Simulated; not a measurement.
# Stack of 1T-CdCl2 under 1T-PtSe2, shifted by two thirds of the diagonal in a perpendicular field, part 2 of 2

What dipole does a perpendicular field induce in the stack of 1T-CdCl2 under 1T-PtSe2, shifted by two thirds of the diagonal, and does the gap follow? A positive field points along +c.

Plane-wave DFT, PBE-D3(BJ), built-in PAW.

So far. Step 2 (Relaxation): The lattice constant a goes from 3.830 to 3.750 Å.

**3. Single point, field 0, start network**

A sawtooth potential applies the field, turning back in the middle of the vacuum. With the dipole correction the typed value is the field outside the slab. The induced dipole is small, so the SCF threshold is tight.

The cell differs from the one that the last finished run ended in (c 45.357 → 27.235 Å).

input.yaml

```yaml
crystal:
  lattice:
    - [3.7501982748, 0.0, 0.0]
    - [-1.8750991374, 3.2477669752, 0.0]
    - [0.0, 0.0, 27.2349456018]
  atoms:
    - { symbol: Cl, position: [0.6666666667, 0.3333333333, 0.3304577924] }
    - { symbol: Cd, position: [0.0, 0.0, 0.3857658293] }
    - { symbol: Cl, position: [0.3333333333, 0.6666666667, 0.4409860924] }
    - { symbol: Se, position: [0.3333333333, 0.6666666667, 0.574165543] }
    - { symbol: Pt, position: [0.6666666667, 0.3333333333, 0.6218015516] }
    - { symbol: Se, position: [0.0, 0.0, 0.6695422076] }
kpoints:
  mp_grid: { grid: [12, 12, 1] }
  band_path:
    path: [[0, 0, 0], [0.5, 0, 0], [0.33333333, 0.33333333, 0], [0, 0, 0]]
    npoints: 16
hamiltonian:
  xc: pbe
  dispersion: d3bj
scf:
  occupations: { method: fermi_dirac, width: 0.02585 }
  convergence: { dr2_threshold: 1.0e-10 }
efield:
  axis: 3
  dipole_correction: true
  ramp_position: 0.97
  ramp_width: 0.06
  amplitude: 0
output:
  dos: { projected: true, e_range: [-6, 5] }
  write_potential: true
  write_density: true
  volumetric_format: npy
  elf: true
```

The run is started by

```
dft run input.yaml --threads 2 --pin off --max-ram 4096MiB --backend cpu --events-out ev --progress --plain --runs-dir out
```

Numbers of over 12 decimals in the logs are rounded to 6 here.

What it wrote:

```text
[...]
Crystal: 6 atoms, lattice volume = 331.715 Å³
Basis set: ecut = 420 eV, 6547 PW (Γ)
Bands: 51, of which v1, the nominal top of the filled ones, is band 42 counted from 1 (41 counted from 0)
Symmetry: 6 space group operations
[...]
k-points: 19 of 144 (time reversal used)
[...]
SCF iter   1: F=—  HF=-33880.643604 eV  |F-HF|=—  |Δ(HF+E_count)|=         —  Δρ=1.34e-3  dr2=2.26e-2  ethr=1.77e-3  p=0.043 e·Å  D=2.37e-2 V/Å  ΔV_dip=-0.65 eV  dr2_dipole=1.10e-2  V_vac-E_F(+/−)=4.95/5.60 eV  ⟨swp⟩=10.7  Hψ=4447  notcnv=0  defer=9
efield: sawtooth ramp at fractional position 0.9700 (set: `efield.ramp_position`, or a place that a band, a saddle search or an elastic batch's reference lends), width 0.0600; the density the first Hamiltonian is built on has a dipole p = 0.043 e·Å; the dipole correction subtracts the counter field D = 2.37e-2 V/Å, which shifts the + side's vacuum level by -0.65 eV against the − side's; the planar-averaged density in the ramp window peaks in size at 9.0e-6 e/Å³
[...]
SCF iter   2: F=—  HF=-33880.645762 eV  |F-HF|=—  |Δ(HF+E_count)|=   2.16e-3  Δρ=1.36e-3  dr2=3.63e-2  ethr=2.69e-5  p=0.003 e·Å  D=1.41e-3 V/Å  ΔV_dip=-0.04 eV  dr2_dipole=3.14e-3  V_vac-E_F(+/−)=5.09/5.13 eV  ⟨swp⟩=3.1  Hψ=1718  notcnv=0  defer=77
[...]
SCF iter  13: F=-33880.642278 eV  HF=-33880.642278 eV  |F-HF|=1.67e-10  |Δ(HF+E_count)|=  1.46e-11  Δρ=3.76e-8  dr2=1.12e-11  ethr=1.00e-12  p=-0.002 e·Å  D=-1.20e-3 V/Å  ΔV_dip=0.03 eV  dr2_dipole=3.96e-13  V_vac-E_F(+/−)=5.01/4.97 eV  ⟨swp⟩=1.0  Hψ=1941  notcnv=0
SCF 1 converged in 13 iterations: F = -33880.642278 eV  dr2 = 1.12e-11
[...]
NSCF: frozen V_eff on 49 k-points
efield: sawtooth ramp at fractional position 0.9700 (kept from the solve that this one continues, or follows in the run), width 0.0600; the density the first Hamiltonian is built on has a dipole p = -0.002 e·Å; the dipole correction subtracts the counter field D = -1.20e-3 V/Å, which shifts the + side's vacuum level by +0.03 eV against the − side's; the planar-averaged density in the ramp window peaks in size at 7.9e-6 e/Å³
[...]
SCF converged after 13 iterations
Free energy (F): -33880.642278 eV
[...]
Internal energy: -33880.642278 eV  (E = F + TS)
E sigma→0 (E₀):  -33880.642278 eV
Fermi energy:    0.939915 eV
Dipole field:    D = -0.001202 V/Å  (p = -0.002203 e·Å, saw-weighted, corrected)
Work function:   Φ+ = 5.0063 eV   Φ− = 4.9736 eV
Levels:          The Fermi level and band energies are counted from a zero that moves with the ramp; work functions are not
[...]
--- Band table (eV; the first three rows and the last of 19) ---
  k-point 0: bands = [... 38 lower, -0.9423, -0.2926, 0.1899, 0.1899, 2.0725, 3.1782, 3.1782, 4.3338, ... 5 higher]
  k-point 1: bands = [... 38 lower, -1.2084, -0.1629, 0.1684, 0.1918, 2.2654, 2.6957, 3.0675, 4.6010, ... 5 higher]
  k-point 2: bands = [... 38 lower, -1.6776, 0.0327, 0.1165, 0.1214, 1.8816, 2.6860, 2.8687, 5.1819, ... 5 higher]
  k-point 18: bands = [... 38 lower, -2.2639, -1.9429, -0.7378, -0.7122, 2.0286, 2.0459, 3.3274, 6.0504, ... 5 higher]
```

Run time: 69 s. Hardware: 2 threads of Intel Xeon at 2.50GHz (Skylake/Cascade Lake), shared host; peak memory 0.93 GiB; 2.2 min of CPU time.

Reading the cycles: dr2 is the Hartree energy of the density residual (eV), the measure of convergence; HF is the Harris–Foulkes estimate of the energy, which meets the free energy F at convergence.

This step gave:

- gap on the k-mesh: 1.407 eV
- dipole along the normal: -0.002203 e·Å
- gap along the path: 1.370 eV
- smallest direct gap along the path: 1.475 eV
- step between the vacuum levels: 0.03272 eV
- ionisation energy, upper face: 5.699 eV
- electron affinity, upper face: 4.330 eV
- ionisation energy, lower face: 5.667 eV
- gap, the smaller of path and mesh: 1.370 eV

Running mean over a fixed 2.7 Å (it still follows the layers) of the planar mean; the ramp of the sawtooth is left out. Table of electron's electrostatic potential energy less the Fermi level by z:

| z (Å) | electron's electrostatic potential energy less the Fermi level (eV) |
| --- | --- |
| 3.5 | 4.97 |
| 4.0 | 4.97 |
| 4.5 | 4.97 |
| 5.0 | 4.97 |
| 5.5 | 4.97 |
| 6.0 | 4.96 |
| 6.5 | 4.89 |
| 7.0 | 4.50 |
| 7.5 | 3.09 |
| 8.0 | 1.10 |
| 8.5 | -0.625 |
| 9.0 | -2.47 |
| 9.5 | -4.36 |
| 10.0 | -5.15 |
| 10.5 | -5.10 |
| 11.0 | -5.17 |
| 11.5 | -4.43 |
| 12.0 | -2.57 |
| 12.5 | -0.740 |
| 13.0 | 0.881 |
| 13.5 | 2.46 |
| 14.0 | 2.71 |
| 14.5 | 1.56 |
| 15.0 | -0.447 |
| 15.5 | -3.37 |
| 16.0 | -6.30 |
| 16.5 | -7.83 |
| 17.0 | -8.05 |
| 17.5 | -7.60 |
| 18.0 | -5.61 |
| 18.5 | -2.52 |
| 19.0 | 0.248 |
| 19.5 | 2.13 |
| 20.0 | 3.62 |
| 20.5 | 4.63 |
| 21.0 | 4.92 |
| 21.5 | 4.98 |
| 22.0 | 5.00 |
| 22.5 | 5.00 |
| 23.0 | 5.01 |
| 23.5 | 5.01 |
| 24.0 | 5.01 |

The density of states has structure finer than the step of the table below, so its rows give means over 0.25 eV, whole bins alone (the curve runs from -6 to 2.66 eV). Peaks (eV: height): -5.780: 15.1, -5.500: 19.9, -4.460: 17.2, -4.210: 17.4, -3.410: 14.9, -2.910: 31.7, 1.990: 8.64.

Table of density of states by energy, zero at the Fermi level of the run, which the smearing sets inside the gap; means over each step:

energy (eV), density of states (states/eV a cell) and a bar:
```
    -5.75        4.5 #############
    -5.50        8.9 ##########################
    -5.25        6.7 ####################
    -5.00        4.5 #############
    -4.75        3.7 ###########
    -4.50        7.0 #####################
    -4.25        9.4 ############################
    -4.00        6.0 ##################
    -3.75        6.0 ##################
    -3.50        6.6 ####################
    -3.25        7.8 #######################
    -3.00       10.1 ##############################
    -2.75        3.6 ###########
    -2.50        1.4 ####
    -2.25        1.5 ####
    -2.00        4.0 ############
    -1.75        2.6 ########
    -1.50        2.9 #########
    -1.25        2.7 ########
    -1.00        3.5 ##########
    -0.75        3.4 ##########
    -0.50        0.0 
    -0.25        0.0 
     0.00        0.0 
     0.25        0.0 
     0.50        0.0 
     0.75        0.9 ###
     1.00        4.1 ############
     1.25        2.8 ########
     1.50        4.4 #############
     1.75        3.5 ###########
     2.00        4.6 ##############
     2.25        3.9 ############
     2.50        0.1
```

Projected DOS per atom over height of the atomic layer and energy from the Fermi level. Layers: Cl Cd Cl Se Pt Se from below.

Ten even steps from '0' (0.0 states/eV) to '9' (3.7 states/eV), each cell a mean:
```
010000
151101
000323
000222
000222
000000
000000
000000
000202
000313
000222
000333
000111
000141
605091
707020
304151
505273
404121
202131
202393
101141
```
Columns: height of the atomic layer (Å) from 9 to 18.2 (not evenly spaced); rows upwards: energy from the Fermi level (eV) from -5.96 to 2.59.

Electronic bands along the path, in eV, zero at the Fermi level of the run, which the smearing sets inside the gap:

| point | band 39 | band 40 | band 41 | band 42 | band 43 | band 44 | band 45 | band 46 |
| --- | --- | --- | --- | --- | --- | --- | --- | --- |
| Γ | -1.88 | -1.23 | -0.75 | -0.75 | 1.13 | 2.24 | 2.24 | 3.39 |
| halfway | -2.88 | -1.29 | -1.11 | -0.87 | 0.69 | 1.84 | 2.06 | 4.34 |
| M | -2.96 | -2.63 | -2.56 | -2.03 | 1.63 | 1.88 | 2.00 | 3.84 |
| halfway | -3.04 | -2.95 | -1.87 | -1.67 | 1.25 | 1.51 | 2.16 | 4.48 |
| K | -3.20 | -2.88 | -1.68 | -1.65 | 1.09 | 1.11 | 2.39 | 5.11 |
| halfway | -2.92 | -1.56 | -1.39 | -0.72 | 1.08 | 1.12 | 2.22 | 4.88 |
| Γ | -1.88 | -1.23 | -0.75 | -0.75 | 1.13 | 2.24 | 2.24 | 3.39 |

Electrostatic potential energy in the ca plane at fractional y = 0.000, with atoms of Cd and Se within 0.2 Å of it. With pseudopotentials it is smooth inside the atoms' cores, unlike the true potential.

Ten even steps from '0' (-22 eV) to '9' (6 eV), each cell a mean:
```
99999999985000016899999999999997224415999999
99999999987300047899999999999988511137999999
99999999988654578899999999888888765579999999
99999999888887888889999998877777788899999999
99999999878888888789999998766666789999999999
99999999888888888889999998777666788999999999
99999999888776788899999999888877777789999999
99999999987521258899999999998888632258999999
99999999986100026899999999999997313216999999
99999999984000005899999999999997135524899999
```
Columns run along c (16.0 Å, from fractional 0.21 to 0.80 of the cell; values clipped at the 3rd and 97th percentile), rows up along a (3.8 Å). Atoms in or near the plane, at fractional coordinates: Cd at (0.39, 0.00), Se at (0.67, 0.00).

ELF in the ca plane at fractional y = 0.000, with atoms of Cd and Se within 0.2 Å of it. It is the smooth field of the valence electrons, not physical close to the nuclei.

Values, 6 rows by 16 columns, each cell a mean:
```
0.05 0.24 0.59 0.19 0.04 0.01 0.02 0.06 0.17 0.59 0.68 0.79 0.28 0.02 0.00 0.00
0.38 0.23 0.20 0.26 0.34 0.04 0.22 0.37 0.25 0.52 0.67 0.47 0.09 0.00 0.00 0.00
0.70 0.53 0.11 0.60 0.65 0.09 0.48 0.66 0.36 0.28 0.17 0.05 0.01 0.00 0.00 0.00
0.65 0.45 0.11 0.52 0.60 0.08 0.42 0.61 0.34 0.32 0.30 0.13 0.02 0.00 0.00 0.00
0.23 0.19 0.31 0.19 0.20 0.02 0.13 0.24 0.21 0.60 0.75 0.62 0.15 0.01 0.00 0.00
0.03 0.27 0.70 0.22 0.02 0.00 0.01 0.03 0.17 0.53 0.59 0.82 0.31 0.02 0.00 0.00
```
Columns run along c (16.0 Å, from fractional 0.30 to 0.89 of the cell), rows up along a (3.8 Å). Atoms in or near the plane, at fractional coordinates: Cd at (0.39, 0.00), Se at (0.67, 0.00).

Valence density in the ca plane at fractional y = 0.000, with atoms of Cd and Se within 0.2 Å of it. It is the smooth field of the valence electrons, not physical close to the nuclei.

Values in units of 1e0 e/Å³, 6 rows by 16 columns, each cell a mean:
```
0.0 0.0 0.0 0.0 0.0 0.0 0.0 0.1 6.4 5.3 0.1 0.0 0.0 0.0 0.1 0.4
0.0 0.0 0.0 0.0 0.0 0.0 0.0 0.2 0.5 0.4 0.1 0.0 0.0 0.1 0.2 0.3
0.0 0.0 0.0 0.0 0.0 0.0 0.1 0.3 0.1 0.2 0.3 0.1 0.0 0.2 0.5 0.5
0.0 0.0 0.0 0.0 0.0 0.0 0.1 0.3 0.2 0.2 0.3 0.1 0.0 0.2 0.4 0.4
0.0 0.0 0.0 0.0 0.0 0.0 0.0 0.1 1.2 1.0 0.1 0.0 0.0 0.1 0.2 0.3
0.0 0.0 0.0 0.0 0.0 0.0 0.0 0.1 9.5 7.9 0.1 0.0 0.0 0.0 0.1 0.4
```
Columns run along c (16.0 Å, from fractional 0.06 to 0.65 of the cell), rows up along a (3.8 Å). Atoms in or near the plane, at fractional coordinates: Cd at (0.39, 0.00).

The gap is 1.37 eV, with the valence edge 5.70 eV and the conduction edge 4.33 eV under the upper vacuum level. Spin-orbit coupling, left out in this run, matters for the bands of elements this heavy.

**4. Atoms held, field 0.1 V/Å**

input.yaml: that of step 3 with these lines changed.

```diff
@@ -26,7 +26,6 @@
   dipole_correction: true
-  ramp_position: 0.97
-  ramp_width: 0.06
-  amplitude: 0
+  ramp_position: 0.9596
+  ramp_width: 0.0874
+  amplitude: 0.1
 output:
-  dos: { projected: true, e_range: [-6, 5] }
   write_potential: true
@@ -34,2 +33 @@
   volumetric_format: npy
-  elf: true
```

What it wrote:

```text
[...]
Crystal: 6 atoms, lattice volume = 331.715 Å³
Basis set: ecut = 420 eV, 6547 PW (Γ)
Bands: 51, of which v1, the nominal top of the filled ones, is band 42 counted from 1 (41 counted from 0)
Symmetry: 6 space group operations
[...]
k-points: 19 of 144 (time reversal used)
[...]
k-point 0: bands = [... 38 lower, -0.8441, -0.1974, 0.2884, 0.2884, 1.9931, 3.2768, 3.2768, 4.2530, ... 5 higher]
  k-point 1: bands = [... 38 lower, -1.1105, -0.0662, 0.2660, 0.2903, 2.1861, 2.7941, 3.1661, 4.5166, ... 5 higher]
  k-point 2: bands = [... 38 lower, -1.5800, 0.1353, 0.2140, 0.2150, 1.9795, 2.6070, 2.9673, 5.0788, ... 5 higher]
  k-point 18: bands = [... 38 lower, -2.1657, -1.8451, -0.6356, -0.6190, 2.1246, 2.1461, 3.2491, 6.0209, ... 5 higher]
[key lines of the parts left out:]
SCF converged after 13 iterations
Free energy (F): -33880.645142 eV
Fermi energy:    1.037686 eV
Dipole field:    D = 0.032471 V/Å  (p = 0.059525 e·Å, saw-weighted, corrected)
```

The job ended after 74 s (2 threads; peak memory 0.81 GiB).

The dipole is 0.0595 e·Å, 0.0617 e·Å from its value without field, and the gap 1.371 eV.

**5. Single point, field -0.1 V/Å**

input.yaml: that of step 4 with these lines changed.

```diff
@@ -28,3 +28,3 @@
   ramp_width: 0.0874
-  amplitude: 0.1
+  amplitude: -0.1
 output:
```

What it wrote:

```text
[...]
Crystal: 6 atoms, lattice volume = 331.715 Å³
Basis set: ecut = 420 eV, 6547 PW (Γ)
Bands: 51, of which v1, the nominal top of the filled ones, is band 42 counted from 1 (41 counted from 0)
Symmetry: 6 space group operations
[...]
k-points: 19 of 144 (time reversal used)
[...]
k-point 0: bands = [... 38 lower, -1.0429, -0.3896, 0.0891, 0.0891, 2.1513, 3.0775, 3.0775, 4.4066, ... 5 higher]
  k-point 1: bands = [... 38 lower, -1.3084, -0.2622, 0.0691, 0.0910, 2.3439, 2.5956, 2.9667, 4.6764, ... 5 higher]
  k-point 2: bands = [... 38 lower, -1.7772, -0.0737, 0.0157, 0.0282, 1.7813, 2.7649, 2.7679, 5.2655, ... 5 higher]
  k-point 18: bands = [... 38 lower, -2.3475, -2.0416, -0.8421, -0.8071, 1.9301, 1.9435, 3.4059, 6.0468, ... 5 higher]
[key lines of the parts left out:]
SCF converged after 14 iterations
Free energy (F): -33880.645579 eV
Fermi energy:    0.840044 eV
Dipole field:    D = -0.034811 V/Å  (p = -0.063815 e·Å, saw-weighted, corrected)
```

Run time: 75 s. Hardware: 2 threads; peak memory 0.82 GiB.

The dipole is -0.0638 e·Å, -0.0616 e·Å from its value without field, and the gap 1.368 eV.

**6. Response, atoms held**

This step: plane-wave DFT, PBE-D3(BJ), built-in PAW; response to a field along the normal, atoms held.

The dipoles give the slope, and the difference of two potentials shows where the field is screened.

This step gave:

| Quantity | Value |
| --- | --- |
| equivalent conductor thickness p/(ε₀AE) | 9.162 Å |
| distance between the outer atoms | 9.235 Å |

The dipole of the cell by applied field:

| applied field (V/Å) | dipole of the cell (e·Å) |
| --- | --- |
| -0.1000 | -0.0638 |
| 0.0000 | -0.00220 |
| 0.1000 | 0.0595 |

Local field over the applied field, running mean. From the potentials at -0.1 and 0.1 V/Å; running mean over 2.8 Å. Table of local field over applied field by z:

| z (Å) | local field over applied field |
| --- | --- |
| 4.5 | 1.000 |
| 5.0 | 0.998 |
| 5.5 | 0.994 |
| 6.0 | 0.981 |
| 6.5 | 0.944 |
| 7.0 | 0.859 |
| 7.5 | 0.729 |
| 8.0 | 0.580 |
| 8.5 | 0.436 |
| 9.0 | 0.316 |
| 9.5 | 0.232 |
| 10.0 | 0.190 |
| 10.5 | 0.176 |
| 11.0 | 0.182 |
| 11.5 | 0.213 |
| 12.0 | 0.278 |
| 12.5 | 0.365 |
| 13.0 | 0.448 |
| 13.5 | 0.494 |
| 14.0 | 0.485 |
| 14.5 | 0.416 |
| 15.0 | 0.301 |
| 15.5 | 0.179 |
| 16.0 | 0.0834 |
| 16.5 | 0.0319 |
| 17.0 | 0.0207 |
| 17.5 | 0.0455 |
| 18.0 | 0.114 |
| 18.5 | 0.233 |
| 19.0 | 0.384 |
| 19.5 | 0.548 |
| 20.0 | 0.705 |
| 20.5 | 0.837 |
| 21.0 | 0.926 |
| 21.5 | 0.970 |
| 22.0 | 0.988 |
| 22.5 | 0.996 |
| 23.0 | 0.999 |

Electrons, planar mean, per unit field. Induced electron density against z:

| z (Å) | induced electron density (e/Å³ per V/Å) |
| --- | --- |
| 4.5 | 1.0e-6 |
| 5.0 | 4.2e-6 |
| 5.5 | 1.6e-5 |
| 6.0 | 5.9e-5 |
| 6.5 | 2.0e-4 |
| 7.0 | 6.3e-4 |
| 7.5 | 0.00171 |
| 8.0 | 0.00335 |
| 8.5 | 0.00264 |
| 9.0 | 8.3e-4 |
| 9.5 | -1.5e-4 |
| 10.0 | -7.8e-4 |
| 10.5 | 6.7e-5 |
| 11.0 | 8.1e-4 |
| 11.5 | 2.1e-4 |
| 12.0 | -5.8e-4 |
| 12.5 | -0.00234 |
| 13.0 | -0.00277 |
| 13.5 | -7.0e-4 |
| 14.0 | 0.00131 |
| 14.5 | 0.00285 |
| 15.0 | 0.00215 |
| 15.5 | 0.00105 |
| 16.0 | 5.5e-4 |
| 16.5 | -1.1e-4 |
| 17.0 | -1.6e-5 |
| 17.5 | 1.2e-5 |
| 18.0 | -7.7e-4 |
| 18.5 | -0.00131 |
| 19.0 | -0.00278 |
| 19.5 | -0.00308 |
| 20.0 | -0.00176 |
| 20.5 | -7.9e-4 |
| 21.0 | -3.2e-4 |
| 21.5 | -1.2e-4 |
| 22.0 | -4.4e-5 |
| 22.5 | -1.5e-5 |
| 23.0 | -5.2e-6 |

The smaller of the gaps on the path and on the k-mesh, counted as 0 under 0.03 eV. The gap stays at 1.37 eV for applied field from -0.1 to 0.1 V/Å.

By hand: between -0.1 and 0.1 V/Å the dipole changes by 0.1233 e·Å, a slope of 0.6167 e·Å²/V. A perfect conductor of thickness t has p = ε₀AEt, so t = 180.95 × 0.6167 / 12.180 = 9.16 Å (e/ε₀ = 180.95 V·Å, A in Å²).

The induced dipole is that of a conductor 9.16 Å thick.

**7. Outcome**

```json
{
  "gap without field": "1.37 eV",
  "ionisation energy, upper face": "5.70 eV",
  "electron affinity, upper face": "4.33 eV",
  "step between the vacuum levels": "0.0327 eV",
  "equivalent conductor thickness, atoms held": "9.16 Å"
}
```

What this shows: The induced dipole equals that of a perfect conductor 9.16 Å thick, while the outer atoms lie 9.23 Å apart; an out-of-plane ε follows only once a thickness t is chosen, by 1 − 1/ε = 9.16 Å / t. The two faces differ: the vacuum level above lies 0.03 eV higher than the one below. The gap stays within 0.01 eV of 1.37 eV over the fields run, up to 0.1 V/Å in size. Semilocal functionals give gaps that are too small, and excitons are not included. Spin-orbit coupling is left out, which matters for the bands of elements this heavy.

[Logs are printed without paths, hosts, clocks, repeated set-up lines and the standing remarks that a program may print on its own settings, such as how far it seeks lower states.]

[Hosts, paths, dates, database ids (printed as entryN), source tags and the programs' standing remarks are cut or masked in the printed files.]

[Maps of the electrostatic potential energy from the program leave out the sawtooth potential of an applied field or a dipole correction, so their vacuum need not be flat; planar profiles and work functions include it.]

[The density of states shown here was stored with 400 of the rows of the run's finer table, so its peaks can read low, often by over a quarter, or be missed, and its means over a window can be off by a tenth or more.]
